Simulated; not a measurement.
# Fe/AgBr/Fe: conductance against the thickness of the layer, part 3 of 9

Wanted: T(E), the conductance and its decay constant for Fe/AgBr/Fe. Both electrodes are Fe bcc(001) sqrt2 x sqrt2; the barrier is AgBr rock salt(001) (non-polar). In the first transport cell, after relaxation, the nearest pair of electrode and barrier is Fe–Br at 2.65 Å, along the normal, at the lower face and Fe–Br at 2.65 Å, along the normal, at the upper one. All share a net of side 4.13 Å, which strains the lower electrode by +3.2 % and the barrier by +0.0 %, against typed lattice constants near PBE's. The first steps treat the bulk electrodes alone.

PBE DFT, plane waves, PAW files (the session's first sound run).

So far. Step 3 (Relaxing the interfaces): The largest force component on a free atom ends at 0.024 eV/Å. The work functions of the outer faces are 3.88 and 3.88 eV.

### Step 4. Transmission over a wide range of energy

This step: PBE DFT, plane waves, PAW files; ballistic transmission by layer matching between semi-infinite leads.

System of this step: Fe/AgBr/Fe. The cell holds 58 atoms: 52 Fe, 3 Br and 3 Ag. Cell: a = 4.130 Å, b = 4.130 Å, c = 58.128 Å, α = 90.0°, β = 90.0°, γ = 90.0°. Regions: left electrode, 26 atoms (26 Fe); barrier, 6 atoms (3 Br and 3 Ag); right electrode, 26 atoms (26 Fe). Vacuum lies along c.

The relaxed core is set between ideal electrode layers (this cell holds 3 atomic planes between the electrodes; where that differs from the relaxed slab, whole periods were copied in or cut out without a new relaxation), which the solver continues as semi-infinite leads. A wide energy window on a coarse mesh (8×8) shows where the Fermi level lies against the barrier's bands; the projected density of states shows how far the metals' states reach in.

Contents of input.yaml:

```yaml
crystal:
  lattice:
    - [4.13, 0.0, 0.0]
    - [0.0, 4.13, 0.0]
    - [0.0, 0.0, 58.127749437]
  atoms:
    - { symbol: Fe, position: [0.0, 0.0, 0.1204244112], spin: 2.4 }
    - { symbol: Fe, position: [0.5, 0.5, 0.1204244112], spin: 2.4 }
    - { symbol: Fe, position: [0.5, 0.0, 0.1440449929], spin: 2.4 }
    - { symbol: Fe, position: [0.0, 0.5, 0.1440449929], spin: 2.4 }
    - { symbol: Fe, position: [0.0, 0.0, 0.1676655745], spin: 2.4 }
    - { symbol: Fe, position: [0.5, 0.5, 0.1676655745], spin: 2.4 }
    - { symbol: Fe, position: [0.5, 0.0, 0.1912861562], spin: 2.4 }
    - { symbol: Fe, position: [0.0, 0.5, 0.1912861562], spin: 2.4 }
    - { symbol: Fe, position: [0.0, 0.0, 0.2149067378], spin: 2.4 }
    - { symbol: Fe, position: [0.5, 0.5, 0.2149067378], spin: 2.4 }
    - { symbol: Fe, position: [0.5, 0.0, 0.2385273195], spin: 2.4 }
    - { symbol: Fe, position: [0.0, 0.5, 0.2385273195], spin: 2.4 }
    - { symbol: Fe, position: [0.0, 0.0, 0.2621479011], spin: 2.4 }
    - { symbol: Fe, position: [0.5, 0.5, 0.2621479011], spin: 2.4 }
    - { symbol: Fe, position: [0.5, 0.0, 0.2857684828], spin: 2.4 }
    - { symbol: Fe, position: [0.0, 0.5, 0.2857684828], spin: 2.4 }
    - { symbol: Fe, position: [0.0, 0.0, 0.3093890644], spin: 2.4 }
    - { symbol: Fe, position: [0.5, 0.5, 0.3093890644], spin: 2.4 }
    - { symbol: Fe, position: [0.5, 0.0, 0.3330096461], spin: 2.4 }
    - { symbol: Fe, position: [0.0, 0.5, 0.3330096461], spin: 2.4 }
    - { symbol: Fe, position: [0.0, 0.0, 0.3566302278], spin: 2.4 }
    - { symbol: Fe, position: [0.5, 0.5, 0.3566302278], spin: 2.4 }
    - { symbol: Fe, position: [0.5, 0.0, 0.3802508094], spin: 2.4 }
    - { symbol: Fe, position: [0.0, 0.5, 0.3802508094], spin: 2.4 }
    - { symbol: Fe, position: [0.0, 0.0, 0.4040043503], spin: 2.4 }
    - { symbol: Fe, position: [0.5, 0.5, 0.4017201271], spin: 2.4 }
    - { symbol: Br, position: [0.0, 0.0, 0.4496308724] }
    - { symbol: Ag, position: [0.5, 0.5, 0.4479798076] }
    - { symbol: Br, position: [0.5, 0.5, 0.5000000329] }
    - { symbol: Ag, position: [0.0, 0.0, 0.5000000381] }
    - { symbol: Br, position: [0.0, 0.0, 0.5503692177] }
    - { symbol: Ag, position: [0.5, 0.5, 0.5520202481] }
    - { symbol: Fe, position: [0.0, 0.0, 0.5959956662], spin: 2.4 }
    - { symbol: Fe, position: [0.5, 0.5, 0.5982798623], spin: 2.4 }
    - { symbol: Fe, position: [0.5, 0.0, 0.6197491906], spin: 2.4 }
    - { symbol: Fe, position: [0.0, 0.5, 0.6197491906], spin: 2.4 }
    - { symbol: Fe, position: [0.0, 0.0, 0.6433697722], spin: 2.4 }
    - { symbol: Fe, position: [0.5, 0.5, 0.6433697722], spin: 2.4 }
    - { symbol: Fe, position: [0.5, 0.0, 0.6669903539], spin: 2.4 }
    - { symbol: Fe, position: [0.0, 0.5, 0.6669903539], spin: 2.4 }
    - { symbol: Fe, position: [0.0, 0.0, 0.6906109356], spin: 2.4 }
    - { symbol: Fe, position: [0.5, 0.5, 0.6906109356], spin: 2.4 }
    - { symbol: Fe, position: [0.5, 0.0, 0.7142315172], spin: 2.4 }
    - { symbol: Fe, position: [0.0, 0.5, 0.7142315172], spin: 2.4 }
    - { symbol: Fe, position: [0.0, 0.0, 0.7378520989], spin: 2.4 }
    - { symbol: Fe, position: [0.5, 0.5, 0.7378520989], spin: 2.4 }
    - { symbol: Fe, position: [0.5, 0.0, 0.7614726805], spin: 2.4 }
    - { symbol: Fe, position: [0.0, 0.5, 0.7614726805], spin: 2.4 }
    - { symbol: Fe, position: [0.0, 0.0, 0.7850932622], spin: 2.4 }
    - { symbol: Fe, position: [0.5, 0.5, 0.7850932622], spin: 2.4 }
    - { symbol: Fe, position: [0.5, 0.0, 0.8087138438], spin: 2.4 }
    - { symbol: Fe, position: [0.0, 0.5, 0.8087138438], spin: 2.4 }
    - { symbol: Fe, position: [0.0, 0.0, 0.8323344255], spin: 2.4 }
    - { symbol: Fe, position: [0.5, 0.5, 0.8323344255], spin: 2.4 }
    - { symbol: Fe, position: [0.5, 0.0, 0.8559550071], spin: 2.4 }
    - { symbol: Fe, position: [0.0, 0.5, 0.8559550071], spin: 2.4 }
    - { symbol: Fe, position: [0.0, 0.0, 0.8795755888], spin: 2.4 }
    - { symbol: Fe, position: [0.5, 0.5, 0.8795755888], spin: 2.4 }
magnetization:
  spin_polarized: true
kpoints:
  mp_grid: { grid: [8, 8, 1] }
scf:
  occupations: { method: fermi_dirac, width: 0.1 }
  max_iter: 150
hamiltonian:
  xc: pbe
output:
  transmission:
    kmesh: [8, 8]
    e_range: [-4, 2]
    de: 0.1
    leads: [[10, 12], [44, 46]]
  dos: { projected: true, e_range: [-6, 5], de: 0.05 }
  write_potential: true
  write_density: true
  volumetric_format: npy
  elf: true
```

Run with:

```
$ dft run input.yaml --threads 8 --pin off --max-ram 40960MiB --backend cuda --events-out ev --progress --plain --runs-dir out
```

Numbers of over 12 decimals in the logs are rounded to 6 here.

Output:

```text
Warning: the atoms were moved onto the symmetric positions of the space group found under crystal.symmetry.tolerance 1.0e-5 (fractional; no operation is sought that the atoms, as they stand in a round, miss by more than twice it, and no atom is moved by as much as it), and the run uses the moved positions. Before a round's move an operation carried an atom to 4.79e-6 Å from where it should land, the largest such dist [...]
[...]
Crystal: 58 atoms, lattice volume = 991.479 Å³
Basis set: ecut = 420 eV, 19259 PW (Γ)
Bands: 621, of which v1, the nominal top of the filled ones, is band 455 counted from 1 (454 counted from 0)
Symmetry: 16 space group operations
[...]
SCF 1 converged in 19 iterations: F = -264098.495323 eV  dr2 = 5.76e-8
[...]
SCF converged after 19 iterations
[...]
--- Transmission ---
  basis      : 145 plane waves across, 58 finite elements along
  points     : 15, standing for a mesh of 8 x 8
  on the GPU : 15 up, 15 down of these points
  energies   : 61 from -4.000000 to 2.000000 eV about the Fermi level, 0.100000 eV apart; the leads are filled to 0.000000 eV, and channels, transmission and decay are at 0.000000 eV
  crystal 0  : Fe4, at the sites [10, 12], period 2.7460 Å, over 16.48 Å; its Hamiltonian steps by up to 72.7 meV: too much for a lead, lay more layers or, if its atoms are ordered, name the step of that order
    offset         : up to 0.0000 Å between an atom of the period and one for which it stands
    channels       : 4.093750e0 up, 2.156250e0 down
    conductance    : none, the energies end too early or step too widely for 300 K: set another output.transmission.e_range or a lower de, or, where they end at an eighth of basis.ecutwfc, a higher one
[...]
channels       : 4.156250e0 up, 2.031250e0 down
[...]
junction   : crystal 0 to crystal 1, 14.55 to 42.20 Å
    transmission   : 6.100455e-2 up, 1.133316e-1 down
[...]
```

Elapsed: 66 s, on 1 × NVIDIA GB200 with 8 threads of Arm Neoverse V2, shared host; peak memory 9.8 GiB; 6.4 min of CPU time.

This step gave:

* free energy: -264098.4953 eV
* Fermi energy: 11.53 eV
* total moment: 124.7 μB
* absolute moment: 130.8 μB
* level to which the leads are filled: 0 eV from the Fermi level
* transmission at the Fermi level, spin up: 0.06100
* transmission at the Fermi level, spin down: 0.1133
* potential step in the lower lead: 72.7 meV
* potential step in the upper lead: 9.5 meV

Each spin. Table of transmission, zone mean by energy, zero at the Fermi level:

```csv
energy (eV),"transmission, up","transmission, down"
-4.00,0.466,0.373
-3.90,0.615,0.191
-3.70,0.246,0.645
-3.40,0.164,0.202
-3.10,0.565,0.456
-2.90,0.421,0.461
-2.70,0.700,0.688
-2.60,0.514,0.604
-2.50,0.6,0.374
-2.30,0.240,0.145
-2.00,0.0662,0.139
-1.70,0.0699,0.00415
-1.40,0.149,0.00663
-1.30,0.329,0.00321
-1.10,0.207,0.00527
-0.90,0.125,0.00444
-0.60,0.0427,0.00553
-0.30,0.0353,0.0520
0.00,0.061,0.113
0.30,0.126,0.0954
0.60,0.0976,0.0246
0.90,0.136,0.0273
1.10,0.173,0.0481
1.40,0.221,0.484
1.70,0.286,0.302
2.00,0.475,0.532
```

Each spin. Table of open channels, zone mean by energy, zero at the Fermi level:

```csv
energy (eV),"lower lead, up","upper lead, up","lower lead, down","upper lead, down"
-4.00,3.77,3.77,1.89,1.89
-3.80,2.61,2.61,1.89,1.89
-3.50,1.61,1.61,2.30,2.17
-3.30,4.05,4.11,2.36,2.36
-3.00,4.48,4.36,2.36,2.36
-2.80,4.48,4.48,2.77,2.77
-2.60,6.36,6.23,2.83,2.58
-2.30,5,5.12,2.55,2.55
-2.10,3.53,3.53,1.23,1.23
-1.80,3.59,3.59,1.67,1.86
-1.60,3.28,3.28,3.89,3.89
-1.40,5.47,5.22,4.95,5.02
-1.10,6.64,6.27,5.05,5.05
-0.90,6.12,5.81,5.30,5.17
-0.60,5.09,5.09,5.05,4.94
-0.40,4.66,4.66,3.75,3.62
-0.20,4.47,4.53,2.69,2.69
0.00,4.09,4.16,2.16,2.03
0.10,3.19,3.69,1.97,2.03
0.30,2.42,2.42,2.12,2.06
0.60,2.22,2.23,2.69,3
0.80,2.36,2.36,3.75,3.88
1.00,2.48,2.48,5,5
1.30,2.61,2.61,6.28,6.28
1.50,2.61,2.61,6.30,6.30
1.80,2.67,2.67,4.86,5.11
2.00,2.61,2.61,6.41,6.41
```

Transmission over k1 and k2. At 0.0000 eV from the Fermi level, spin up.

log10 of the mean of each cell; the least values stand at a floor. Values, 8 rows by 8 columns:
```
-0.8 -1.0 -3.1 -2.1 -1.8 -2.1 -3.1 -1.0
-4.7 -3.1 -3.3 -2.3 -2.8 -2.3 -3.3 -3.1
-2.2 -2.1 -2.3 -0.9 -0.4 -0.9 -2.3 -2.1
-1.8 -1.8 -2.8 -0.4 -0.3 -0.4 -2.8 -1.8
-2.2 -2.1 -2.3 -0.9 -0.4 -0.9 -2.3 -2.1
-4.7 -3.1 -3.3 -2.3 -2.8 -2.3 -3.3 -3.1
-0.8 -1.0 -3.1 -2.1 -1.8 -2.1 -3.1 -1.0
-0.9 -0.8 -4.7 -2.2 -1.8 -2.2 -4.7 -0.8
```
Columns: k1 (b1) from -0.5 to 0.375; rows upwards: k2 (b2) from -0.5 to 0.375.

Transmission over k1 and k2. At 0.0000 eV from the Fermi level, spin dn; zeros and values more than six decades under the largest are shown at that floor.

log10 of the mean of each cell; the least values stand at a floor. Values, 8 rows by 8 columns:
```
-0.1 -0.1 -6.0 -3.5 -3.0 -3.5 -6.0 -0.1
-4.4 -6.0 -6.0 -4.4 -1.8 -4.4 -6.0 -6.0
-3.2 -3.5 -4.4 -6.0 -4.1 -6.0 -4.4 -3.5
-2.1 -3.0 -1.8 -4.1 -5.4 -4.1 -1.8 -3.0
-3.2 -3.5 -4.4 -6.0 -4.1 -6.0 -4.4 -3.5
-4.4 -6.0 -6.0 -4.4 -1.8 -4.4 -6.0 -6.0
-0.1 -0.1 -6.0 -3.5 -3.0 -3.5 -6.0 -0.1
 0.0 -0.1 -4.4 -3.2 -2.1 -3.2 -4.4 -0.1
```
Columns: k1 (b1) from -0.5 to 0.375; rows upwards: k2 (b2) from -0.5 to 0.375.

Projected DOS an atom over height of the atomic layer and energy from the Fermi level. Layers: Fe2 Fe2 Fe2 Fe2 Fe2 Fe2 Fe2 Fe2 Fe2 Fe2 Fe2 Fe2 Fe2 AgBr AgBr AgBr Fe2 Fe2 Fe2 Fe2 Fe2 Fe2 Fe2 Fe2 Fe2 Fe2 Fe2 Fe2 Fe2; projections on atoms miss part of the total, and the computed bands can run out at the top of the range; a column is the mean of 2 neighbouring layers, the last of those left over.

Ten even steps from '_' (0.04 states/eV) to '@' (3.87 states/eV), each cell a mean:
```
______________________________
______________________________
______________________________
______________________________
______________________________
::::::::::::..__::::::::::::..
--==========::__==========++::
------------..__------------==
::............__::..........--
--..........::__--..........==
::----------..__::----------::
==********++..__==********++--
##########%%::__##########%%++
==----------::__------------==
==------------..==----------**
==--======------==========--**
==--------------------------==
::........::++@@::........::::
::::::::::::++**::::::::::::::
__..........::--__..........__
____________--**______________
____________..::______________
```
Columns: height of the atomic layer (Å) from 7.69 to 51.1 (not evenly spaced); rows upwards: energy from the Fermi level (eV) from -6 to 5.

At the Fermi level the transmission is 0.061 (up) and 0.11 (down), as a zone mean for one spin on this coarse mesh. At the Fermi level the layers of this cell's barrier hold from 0.029 to 0.18 states an eV and atom. In the worse lead the potential repeats within 73 meV, which the program flags as too much for a lead, so G carries that doubt.

[end of part 3 of 9]

[Logs are printed without paths, hosts, clocks, repeated set-up lines and the standing remarks that a program may print on its own settings, such as how far it seeks lower states.]

[Hosts, paths, dates, database ids (printed as entryN), source tags and the programs' standing remarks are cut or masked in the printed files.]
